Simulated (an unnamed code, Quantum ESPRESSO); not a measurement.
# Pt(100), 5 layers, one monolayer of Zn on bridge sites: vacuum level and surface dipole, part 5 of 6

Wanted: work functions and the surface dipole of Pt(100), 5 layers, one monolayer of Zn on bridge sites at several levels, with their cost.

Quantum ESPRESSO 7.5; plane-wave DFT, PBE, GBRV ultrasoft pseudopotentials; geometry and cross-check by the unnamed code with PAW datasets.

So far. Step 6 (SCF with pw.x: open boundaries by the effective …): The run needed 19 iterations to bring the estimated error under 1e-07 Ry; the largest force on any atom, held or free, is 0.34 eV/Å. Step 7 (Ground state: vdW-DF-cx, GBRV ultrasoft): The upper face goes from 4.488 eV (PBE, GBRV) to 4.642 eV, a change of +0.153 eV.

## (8) SCF with pw.x: PBE, SPMS norm-conserving

Level of this step: plane-wave DFT, PBE, SPMS norm-conserving pseudopotentials (Quantum ESPRESSO 7.5).

Contents of spms-pbe.in:

```
&control
  prefix = 'spms-pbe'
  outdir = './out'
  pseudo_dir = './pseudo'
  calculation = 'scf'
  tprnfor = .true.
/
&system
  ibrav = 0
  nat = 6
  ntyp = 2
  ecutwfc = 60
  ecutrho = 240
  occupations = 'smearing'
  smearing = 'mv'
  degauss = 0.02
  assume_isolated = 'esm'
  esm_bc = 'bc1'
/
&electrons
  conv_thr = 1e-07
  mixing_beta = 0.4
  electron_maxstep = 120
  mixing_mode = 'local-TF'
/
ATOMIC_SPECIES
  Pt  195.0840  78_Pt_18_2.2_2.4_pbe_n_v1.0.upf
  Zn  65.3800  30_Zn_20_1.9_2.3_pbe_n_v1.0.upf
CELL_PARAMETERS angstrom
  2.77185858230000 0.00000000000000 0.00000000000000
  0.00000000000000 2.77185858230000 0.00000000000000
  0.00000000000000 0.00000000000000 26.84000000000000
ATOMIC_POSITIONS crystal
  Pt  0.000000000000 0.000000000000 -0.189293386963
  Pt  0.500000000000 0.500000000000 -0.116268051663
  Pt  0.000000000000 0.000000000000 -0.043242716363
  Pt  0.500000000000 0.500000000000 0.032089815476
  Pt  0.000000000000 0.000000000000 0.108614788917
  Zn  0.500000000000 0.000000000000 0.189293386963
K_POINTS automatic
  10 10 1 0 0 0
```

Launch:

```bash
$ OMP_NUM_THREADS=1 mpirun -n 4 pw.x -nk 4 -in spms-pbe.in > spms-pbe.out
```

The program printed:

```text
[banner, memory and clock lines left out]
Program PWSCF v.7.5 starts
[citation notice left out]

[...]
Message from routine setup:
[...]
bravais-lattice index     =            0
     lattice parameter (alat)  =       5.2381  a.u.
     unit-cell volume          =    1391.6219 (a.u.)^3
     number of atoms/cell      =            6
     number of atomic types    =            2
     number of electrons       =       110.00
     number of Kohn-Sham states=           66
     kinetic-energy cutoff     =      60.0000  Ry
     charge density cutoff     =     240.0000  Ry
     scf convergence threshold =      1.0E-07
     mixing beta               =       0.4000
     number of iterations used =            8  local-TF  mixing
     Exchange-correlation= PBE
                           (   1   4   3   4   0   0   0)

     Effective Screening Medium Method
     Boundary Conditions: Vacuum-Slab-Vacuum
     total charge in unit cell        =   0.0000
     grid points for fit at edges     =        4

[...]
PseudoPot. # 1 for Pt read from file:
     ./pseudo/78_Pt_18_2.2_2.4_pbe_n_v1.0.upf
     Pseudo is Norm-conserving + core correction, Zval = 18.0
     Generated using ONCVPSP code by D. R. Hamann
     Using radial grid of 1376 points,  8 beta functions with:
                l(1) =   0
                l(2) =   0
                l(3) =   1
                l(4) =   1
                l(5) =   2
                l(6) =   2
                l(7) =   3
                l(8) =   3

     PseudoPot. # 2 for Zn read from file:
     ./pseudo/30_Zn_20_1.9_2.3_pbe_n_v1.0.upf
     Pseudo is Norm-conserving + core correction, Zval = 20.0
     Generated using ONCVPSP code by D. R. Hamann
     Using radial grid of 1318 points,  6 beta functions with:
                l(1) =   0
                l(2) =   0
                l(3) =   1
                l(4) =   1
                l(5) =   2
                l(6) =   2

     atomic species   valence    mass     pseudopotential
     Pt               18.00   195.08400     Pt( 1.00)
     Zn               20.00    65.38000     Zn( 1.00)

      4 Sym. Ops. (no inversion) found

[...]
number of k points=    36  Marzari-Vanderbilt smearing, width (Ry)=  0.0200
[...]
Dense  grid:    87263 G-vectors     FFT dimensions: (  25,  25, 256)

     Check: negative core charge=   -0.000002

     Initial potential from superposition of free atoms

     starting charge     109.9991, renormalised to     110.0000

     negative rho (up, down):  1.432E-05 0.000E+00
     Starting wfcs are   60 randomized atomic wfcs +    6 random wfcs

     Self-consistent Calculation

     iteration #  1     ecut=    60.00 Ry     beta= 0.40
     Davidson diagonalization with overlap
     c_bands:  3 eigenvalues not converged
     c_bands:  2 eigenvalues not converged
     c_bands:  1 eigenvalues not converged
     ethr =  1.00E-02,  avg # of iterations = 13.1

     Threshold (ethr) on eigenvalues was too large:
     Diagonalizing with lowered threshold

     Davidson diagonalization with overlap
     c_bands:  4 eigenvalues not converged
     c_bands:  5 eigenvalues not converged
     c_bands:  5 eigenvalues not converged
     c_bands:  5 eigenvalues not converged
     c_bands:  5 eigenvalues not converged
     c_bands:  1 eigenvalues not converged
     ethr =  5.09E-04,  avg # of iterations = 16.9

     negative rho (up, down):  5.780E-04 0.000E+00

     total energy              =   -1687.51082929 Ry
     estimated scf accuracy    <       0.47164744 Ry

     iteration #  2     ecut=    60.00 Ry     beta= 0.40
[...]
c_bands:  1 eigenvalues not converged
     c_bands:  4 eigenvalues not converged
[...]
negative rho (up, down):  1.157E-03 0.000E+00

[...]
total energy              =   -1687.49789937 Ry
     estimated scf accuracy    <       0.20152089 Ry

     iteration #  3     ecut=    60.00 Ry     beta= 0.40
[...]
c_bands:  4 eigenvalues not converged
     c_bands:  3 eigenvalues not converged
     c_bands:  3 eigenvalues not converged
[...]
negative rho (up, down):  1.583E-03 0.000E+00

[...]
total energy              =   -1687.47340136 Ry
     estimated scf accuracy    <       0.12113085 Ry

     iteration #  4     ecut=    60.00 Ry     beta= 0.40
[...]
c_bands:  2 eigenvalues not converged
     c_bands:  1 eigenvalues not converged
[...]
negative rho (up, down):  1.349E-03 0.000E+00

[...]
total energy              =   -1687.48091018 Ry
     estimated scf accuracy    <       0.03835526 Ry

     iteration #  5     ecut=    60.00 Ry     beta= 0.40
[...]
c_bands:  3 eigenvalues not converged
     c_bands:  2 eigenvalues not converged
     c_bands:  2 eigenvalues not converged
     c_bands:  1 eigenvalues not converged
[...]
negative rho (up, down):  6.164E-04 0.000E+00

[...]
total energy              =   -1687.49726436 Ry
     estimated scf accuracy    <       0.01709587 Ry

     iteration #  6     ecut=    60.00 Ry     beta= 0.40
[...]
c_bands:  1 eigenvalues not converged
     c_bands:  1 eigenvalues not converged
     c_bands:  1 eigenvalues not converged
[...]
negative rho (up, down):  3.487E-04 0.000E+00

[...]
total energy              =   -1687.49945993 Ry
     estimated scf accuracy    <       0.00634386 Ry

[...]
iteration # 19     ecut=    60.00 Ry     beta= 0.40
[...]
total energy              =   -1687.50147360 Ry
     estimated scf accuracy    <       0.00000046 Ry

     iteration # 20     ecut=    60.00 Ry     beta= 0.40
[...]
total energy              =   -1687.50146492 Ry
     estimated scf accuracy    <       0.00000076 Ry

     iteration # 21     ecut=    60.00 Ry     beta= 0.40
[...]
total energy              =   -1687.50145169 Ry
     estimated scf accuracy    <       0.00000036 Ry

     iteration # 22     ecut=    60.00 Ry     beta= 0.40
[...]
End of self-consistent calculation

          k = 0.0000 0.0000 0.0000 ( 11029 PWs)   bands (ev):

  -131.0507-103.6963-103.6447-103.4700-103.2393-103.0004 -85.2123 -85.1856
   -85.1764 -58.0262 -57.8200 -57.7863 -57.7862 -57.6923 -57.6909 -57.6381
   -57.5478 -57.5393 -57.4084 -57.3269 -57.2771 -57.1212 -57.1191 -57.0405
   -14.7666 -13.7484 -12.6490 -12.4868 -12.3737 -11.8739 -11.8170 -11.7483
   -11.6036 -11.4588 -11.3997 -10.7973 -10.6213 -10.0653  -9.4167  -9.0119
    -8.4912  -8.4907  -7.7482  -7.6843  -7.6706  -7.4959  -6.9206  -6.7217
    -6.7144  -6.6834  -6.4734  -6.0038  -5.6492  -5.6138  -5.5822  -5.1796
    -5.1673  -5.0007  -4.8613  -4.8516  -3.6134  -1.1316  -0.1393   0.5722
     1.4692   2.8339

          k = 0.0000 0.1000 0.0000 ( 10959 PWs)   bands (ev):

  -131.0506-103.6950-103.6438-103.4690-103.2383-102.9994 -85.2134 -85.1855
   -85.1763 -58.0205 -57.8473 -57.7832 -57.7819 -57.7203 -57.6916 -57.6340
   -57.5711 -57.5377 -57.4071 -57.3255 -57.2998 -57.1425 -57.1196 -57.0384
   -14.5106 -13.5310 -12.5348 -12.3981 -12.3009 -11.8132 -11.7960 -11.6866
   -11.6273 -11.2773 -11.2221 -10.6060 -10.4804  -9.9531  -9.3386  -8.8898
    -8.5795  -8.4329  -8.2219  -7.7598  -7.7285  -7.3744  -7.1135  -6.9515
    -6.8812  -6.5184  -6.2357  -6.1193  -6.1121  -5.9443  -5.4695  -5.4130
    -5.3478  -5.1332  -4.8021  -4.1888  -2.5436  -0.9199   0.0526   0.7872
     1.6200   2.9997

[...]
the Fermi energy is    -5.0846 ev

!    total energy              =   -1687.50143613 Ry
     estimated scf accuracy    <       0.00000006 Ry
     smearing contrib. (-TS)   =      -0.00010553 Ry
     internal energy E=F+TS    =   -1687.50133059 Ry

     The total energy is F=E-TS. E is the sum of the following terms:
     one-electron contribution =   42002.33769511 Ry
     hartree contribution      =  -21043.30091397 Ry
     xc contribution           =    -265.63203239 Ry
     ewald contribution        =  -22380.90607935 Ry

     convergence has been achieved in  22 iterations

     Forces acting on atoms (cartesian axes, Ry/au):

     atom    1 type  1   force =     0.00000000    0.00000000   -0.00221032
     atom    2 type  1   force =     0.00000000    0.00000000   -0.00886162
     atom    3 type  1   force =     0.00000000    0.00000000    0.01376990
     atom    4 type  1   force =     0.00000000    0.00000000   -0.00154039
     atom    5 type  1   force =     0.00000000    0.00000000   -0.00089232
     atom    6 type  2   force =     0.00000000    0.00000000    0.00027315

     Total force =     0.016621     Total SCF correction =     0.003605
     SCF correction compared to forces is large: reduce conv_thr to get better values

[...]
```

Read from the output:

- free energy: -22959.6267 eV
- Fermi energy: -5.085 eV
- vacuum line at the lower end of the cell, over the Fermi level: 5.687 eV
- vacuum line at the upper end of the cell, over the Fermi level: 4.482 eV

The potential energy, planar mean oscillates, so the rows of the table below give means over windows of 2 Å about each position, cut where the curve ends. Its maxima inside the range that stand out by 2 % of the span (Å: eV): -4.1: -2.68, -2.1: -3.05, -0.1: -2.21, 1.9: -1.74, 4.1: 0.281. Its minima: -5.0: -25.0, -3.1: -25.5, -1.1: -25.5, 0.8: -25.4, 2.9: -25.2, 5.1: -6.67.

Electrostatic potential energy of an electron; zero at the Fermi level. Table of potential energy, planar mean by z; means over each step:

| z (Å) | potential energy, planar mean (eV) |
| --- | --- |
| -12.42 | 5.69 |
| -10.42 | 5.69 |
| -8.42 | 5.67 |
| -6.42 | 0.900 |
| -4.42 | -13.6 |
| -2.42 | -14.0 |
| -0.42 | -13.2 |
| 1.58 | -12.7 |
| 3.58 | -10.4 |
| 5.58 | -2.41 |
| 7.58 | 4.28 |
| 9.58 | 4.48 |
| 11.58 | 4.48 |

The upper face goes from 4.488 eV (PBE, GBRV) to 4.482 eV, a change of -0.006 eV.

## (9) SCF with pw.x: LDA, PseudoDojo norm-conserving

Level of this step: plane-wave DFT, LDA, PseudoDojo norm-conserving pseudopotentials (Quantum ESPRESSO 7.5).

dojo-lda.in, as its differences from the input of step 8:

```diff
@@ -1,3 +1,3 @@
 &control
-  prefix = 'spms-pbe'
+  prefix = 'dojo-lda'
   outdir = './out'
@@ -11,4 +11,4 @@
   ntyp = 2
-  ecutwfc = 60
-  ecutrho = 240
+  ecutwfc = 76
+  ecutrho = 304
   occupations = 'smearing'
@@ -26,4 +26,4 @@
 ATOMIC_SPECIES
-  Pt  195.0840  78_Pt_18_2.2_2.4_pbe_n_v1.0.upf
-  Zn  65.3800  30_Zn_20_1.9_2.3_pbe_n_v1.0.upf
+  Pt  195.0840  Pt.dojo-sr-lda-0.4.1-standard.upf
+  Zn  65.3800  Zn.dojo-sr-lda-0.4.1-standard.upf
 CELL_PARAMETERS angstrom
```

Launch:

```bash
$ OMP_NUM_THREADS=1 mpirun -n 4 pw.x -nk 4 -in dojo-lda.in > dojo-lda.out
```

The program printed:

```text
[banner, memory and clock lines left out]
Program PWSCF v.7.5 starts
[citation notice left out]

[...]
Message from routine setup:
[...]
bravais-lattice index     =            0
     lattice parameter (alat)  =       5.2381  a.u.
     unit-cell volume          =    1391.6219 (a.u.)^3
     number of atoms/cell      =            6
     number of atomic types    =            2
     number of electrons       =       110.00
     number of Kohn-Sham states=           66
     kinetic-energy cutoff     =      76.0000  Ry
     charge density cutoff     =     304.0000  Ry
     scf convergence threshold =      1.0E-07
     mixing beta               =       0.4000
     number of iterations used =            8  local-TF  mixing
     Exchange-correlation= SLA  PW   NOGX NOGC
                           (   1   4   0   0   0   0   0)

     Effective Screening Medium Method
     Boundary Conditions: Vacuum-Slab-Vacuum
     total charge in unit cell        =   0.0000
     grid points for fit at edges     =        4

[...]
PseudoPot. # 1 for Pt read from file:
     ./pseudo/Pt.dojo-sr-lda-0.4.1-standard.upf
     Pseudo is Norm-conserving + core correction, Zval = 18.0
     Generated using ONCVPSP code by D. R. Hamann
     Using radial grid of 1340 points,  8 beta functions with:
                l(1) =   0
                l(2) =   0
                l(3) =   1
                l(4) =   1
                l(5) =   2
                l(6) =   2
                l(7) =   3
                l(8) =   3

     PseudoPot. # 2 for Zn read from file:
     ./pseudo/Zn.dojo-sr-lda-0.4.1-standard.upf
     Pseudo is Norm-conserving + core correction, Zval = 20.0
     Generated using ONCVPSP code by D. R. Hamann
     Using radial grid of 1296 points,  6 beta functions with:
                l(1) =   0
                l(2) =   0
                l(3) =   1
                l(4) =   1
                l(5) =   2
                l(6) =   2

     atomic species   valence    mass     pseudopotential
     Pt               18.00   195.08400     Pt( 1.00)
     Zn               20.00    65.38000     Zn( 1.00)

      4 Sym. Ops. (no inversion) found

[...]
number of k points=    36  Marzari-Vanderbilt smearing, width (Ry)=  0.0200
[...]
Dense  grid:   124753 G-vectors     FFT dimensions: (  30,  30, 288)

     Initial potential from superposition of free atoms

     starting charge     109.9993, renormalised to     110.0000

     negative rho (up, down):  7.545E-05 0.000E+00
     Starting wfcs are   60 randomized atomic wfcs +    6 random wfcs

     Self-consistent Calculation

     iteration #  1     ecut=    76.00 Ry     beta= 0.40
     Davidson diagonalization with overlap
     c_bands:  2 eigenvalues not converged
     c_bands:  1 eigenvalues not converged
     ethr =  1.00E-02,  avg # of iterations = 13.2

     Threshold (ethr) on eigenvalues was too large:
     Diagonalizing with lowered threshold

     Davidson diagonalization with overlap
     c_bands:  4 eigenvalues not converged
     c_bands:  5 eigenvalues not converged
     c_bands:  5 eigenvalues not converged
     c_bands:  1 eigenvalues not converged
     c_bands:  5 eigenvalues not converged
     c_bands:  1 eigenvalues not converged
     ethr =  4.47E-04,  avg # of iterations = 16.9

     negative rho (up, down):  1.124E-03 0.000E+00

     total energy              =   -1724.58421121 Ry
     estimated scf accuracy    <       0.52702283 Ry

     iteration #  2     ecut=    76.00 Ry     beta= 0.40
[...]
c_bands:  3 eigenvalues not converged
     c_bands:  4 eigenvalues not converged
     c_bands:  1 eigenvalues not converged
     c_bands:  3 eigenvalues not converged
[...]
negative rho (up, down):  1.965E-03 0.000E+00

[...]
total energy              =   -1724.56621328 Ry
     estimated scf accuracy    <       0.21564685 Ry

     iteration #  3     ecut=    76.00 Ry     beta= 0.40
[...]
c_bands:  3 eigenvalues not converged
     c_bands:  2 eigenvalues not converged
     c_bands:  5 eigenvalues not converged
     c_bands:  1 eigenvalues not converged
[...]
negative rho (up, down):  3.205E-03 0.000E+00

[...]
total energy              =   -1724.52363434 Ry
     estimated scf accuracy    <       0.12077806 Ry

     iteration #  4     ecut=    76.00 Ry     beta= 0.40
[...]
c_bands:  1 eigenvalues not converged
     c_bands:  2 eigenvalues not converged
     c_bands:  1 eigenvalues not converged
     c_bands:  5 eigenvalues not converged
[...]
negative rho (up, down):  2.578E-03 0.000E+00

[...]
total energy              =   -1724.55941563 Ry
     estimated scf accuracy    <       0.02746661 Ry

     iteration #  5     ecut=    76.00 Ry     beta= 0.40
[...]
c_bands:  2 eigenvalues not converged
     c_bands:  2 eigenvalues not converged
     c_bands:  1 eigenvalues not converged
     c_bands:  5 eigenvalues not converged
     c_bands:  5 eigenvalues not converged
[...]
negative rho (up, down):  1.282E-03 0.000E+00

[...]
total energy              =   -1724.56762030 Ry
     estimated scf accuracy    <       0.01443055 Ry

     iteration #  6     ecut=    76.00 Ry     beta= 0.40
[...]
c_bands:  1 eigenvalues not converged
     c_bands:  1 eigenvalues not converged
     c_bands:  1 eigenvalues not converged
     c_bands:  3 eigenvalues not converged
     c_bands:  2 eigenvalues not converged
[...]
negative rho (up, down):  1.058E-03 0.000E+00

[...]
total energy              =   -1724.57039142 Ry
     estimated scf accuracy    <       0.00913340 Ry

[...]
iteration # 27     ecut=    76.00 Ry     beta= 0.40
[...]
negative rho (up, down):  1.038E-06 0.000E+00

[...]
total energy              =   -1724.57189452 Ry
     estimated scf accuracy    <       0.00000037 Ry

     iteration # 28     ecut=    76.00 Ry     beta= 0.40
[...]
negative rho (up, down):  1.990E-07 0.000E+00

[...]
total energy              =   -1724.57189549 Ry
     estimated scf accuracy    <       0.00000042 Ry

     iteration # 29     ecut=    76.00 Ry     beta= 0.40
[...]
negative rho (up, down):  1.646E-06 0.000E+00

[...]
total energy              =   -1724.57189345 Ry
     estimated scf accuracy    <       0.00000043 Ry

     iteration # 30     ecut=    76.00 Ry     beta= 0.40
[...]
End of self-consistent calculation

          k = 0.0000 0.0000 0.0000 ( 15605 PWs)   bands (ev):

  -130.5371-104.2177-104.1663-103.9872-103.7511-103.5193 -85.1667 -85.1363
   -85.1289 -58.3929 -58.1865 -58.1521 -58.1519 -58.0583 -58.0569 -58.0032
   -57.9138 -57.9041 -57.7724 -57.6866 -57.6370 -57.4941 -57.4918 -57.4126
   -15.1521 -14.1294 -13.0247 -12.8752 -12.7596 -12.2274 -12.2071 -12.1341
   -11.9886 -11.8238 -11.7556 -11.1577 -10.9812 -10.4244  -9.7786  -9.3738
    -8.8500  -8.8495  -8.0953  -8.0356  -8.0215  -7.8376  -7.2548  -7.0675
    -7.0656  -7.0264  -6.8026  -6.3266  -5.9889  -5.9511  -5.9015  -5.5124
    -5.4921  -5.3201  -5.2037  -5.1934  -3.9697  -1.1153   0.0118   0.6839
     1.5212   2.8768

          k = 0.0000 0.1000 0.0000 ( 15589 PWs)   bands (ev):

  -130.5370-104.2164-104.1654-103.9862-103.7500-103.5182 -85.1678 -85.1362
   -85.1288 -58.3872 -58.2135 -58.1492 -58.1476 -58.0863 -58.0577 -57.9990
   -57.9370 -57.9025 -57.7711 -57.6851 -57.6597 -57.5151 -57.4925 -57.4105
   -14.8966 -13.9123 -12.9173 -12.7810 -12.6863 -12.2033 -12.1791 -12.0419
   -12.0124 -11.6423 -11.5771 -10.9644 -10.8402 -10.3128  -9.7003  -9.2511
    -8.9377  -8.7914  -8.5724  -8.1071  -8.0791  -7.7222  -7.4575  -7.2935
    -7.2151  -6.8490  -6.5754  -6.4536  -6.4521  -6.2685  -5.8154  -5.7332
    -5.6715  -5.4589  -5.1394  -4.5376  -2.8904  -0.9052   0.1992   0.8934
     1.6542   3.0225

[...]
the Fermi energy is    -5.4260 ev

!    total energy              =   -1724.57189546 Ry
     estimated scf accuracy    <       0.00000005 Ry
     smearing contrib. (-TS)   =      -0.00021249 Ry
     internal energy E=F+TS    =   -1724.57168297 Ry

     The total energy is F=E-TS. E is the sum of the following terms:
     one-electron contribution =   41956.62445469 Ry
     hartree contribution      =  -21019.78158268 Ry
     xc contribution           =    -280.50847563 Ry
     ewald contribution        =  -22380.90607935 Ry

     convergence has been achieved in  30 iterations

     Forces acting on atoms (cartesian axes, Ry/au):

     atom    1 type  1   force =     0.00000000    0.00000000    0.02846669
     atom    2 type  1   force =     0.00000000    0.00000000   -0.00903298
     atom    3 type  1   force =     0.00000000    0.00000000    0.01215731
     atom    4 type  1   force =     0.00000000    0.00000000   -0.00217660
     atom    5 type  1   force =     0.00000000    0.00000000   -0.00542526
     atom    6 type  2   force =     0.00000000    0.00000000   -0.02406886

     Total force =     0.040660     Total SCF correction =     0.001997

[...]
```

This step gave:

| Item | Value |
| --- | --- |
| free energy | -23463.9960 eV |
| Fermi energy | -5.426 eV |
| vacuum line at the lower end of the cell, over the Fermi level | 6.067 eV |
| vacuum line at the upper end of the cell, over the Fermi level | 4.785 eV |

The potential energy, planar mean oscillates, so the rows of the table below give means over windows of 2 Å about each position, cut where the curve ends. Its maxima inside the range that stand out by 2 % of the span (Å: eV): -4.1: -2.25, -2.1: -2.56, -0.2: -1.78, 1.9: -1.34, 4.1: 0.711. Its minima: -5.0: -32.4, -3.1: -32.8, -1.1: -32.8, 0.8: -32.8, 2.9: -32.6, 5.1: -16.2.

Electrostatic potential energy of an electron; zero at the Fermi level. Table of potential energy, planar mean by z; means over each step:

| z (Å) | potential energy, planar mean (eV) |
| --- | --- |
| -12.42 | 6.07 |
| -10.42 | 6.07 |
| -8.42 | 6.05 |
| -6.42 | 1.06 |
| -4.42 | -16.0 |
| -2.42 | -16.3 |
| -0.42 | -15.3 |
| 1.58 | -14.8 |
| 3.58 | -12.5 |
| 5.58 | -5.47 |
| 7.58 | 4.59 |
| 9.58 | 4.78 |
| 11.58 | 4.79 |

The upper face goes from 4.488 eV (PBE, GBRV) to 4.785 eV, a change of +0.297 eV.

(Continued in part 6 of 6.)

[Logs are printed without paths, hosts, clocks, repeated set-up lines and the standing remarks that a program may print on its own settings, such as how far it seeks lower states.]

[Hosts, paths, dates, database ids (printed as entryN), source tags and the programs' standing remarks are cut or masked in the printed files.]

[Maps of the electrostatic potential energy from the unnamed code leave out the sawtooth potential of an applied field or a dipole correction, so their vacuum need not be flat; planar profiles and work functions include it.]
